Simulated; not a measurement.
Entries from a set of simulations; values are calculated unless marked as measured.

```xyz
7
Lattice="2.290 0.000 0.000 1.145 1.983 0.000 0.000 0.000 28.765" Properties=species:S:1:pos:R:3 subject="How Be(0001) screens a field" method="plane-wave DFT, LDA, built-in PAW (and 1 further level or step)" program="unnamed code" settings_of_one_run="cutoff 420 eV, 24×24×1 k-mesh, smearing width 0.1 eV, metal Be, face 0001, 7 layers" cost="10 runs, 3.4 min in all on 2 threads of AMD EPYC 7R43, shared host (the runs of this entry)" notes="The program’s warnings: xc potential rough in thin density. The atoms are held at bulk positions with the tabulated experimental lattice constant." work_function="5.50 eV" image_plane_upper_face="1.41 Å" induced_electrons_on_the_upper_face_over_eps_0e="-1.00" equivalent_conductor_thickness_p_eps_0ae="13.6 Å" inner_field_over_outer_field="-4.5e-4"
Be    0.000    0.000    9.000
Be    2.290    1.322   10.794
Be    0.000    0.000   12.588
Be    2.290    1.322   14.383
Be    0.000    0.000   16.177
Be    2.290    1.322   17.971
Be    0.000    0.000   19.765
```

[Logs are printed without paths, hosts, clocks, repeated set-up lines and the standing remarks that a program may print on its own settings, such as how far it seeks lower states.]

[Hosts, paths, dates, database ids (printed as entryN), source tags and the programs' standing remarks are cut or masked in the printed files.]

[Maps of the electrostatic potential energy from the program leave out the sawtooth potential of an applied field or a dipole correction, so their vacuum need not be flat; planar profiles and work functions include it.]
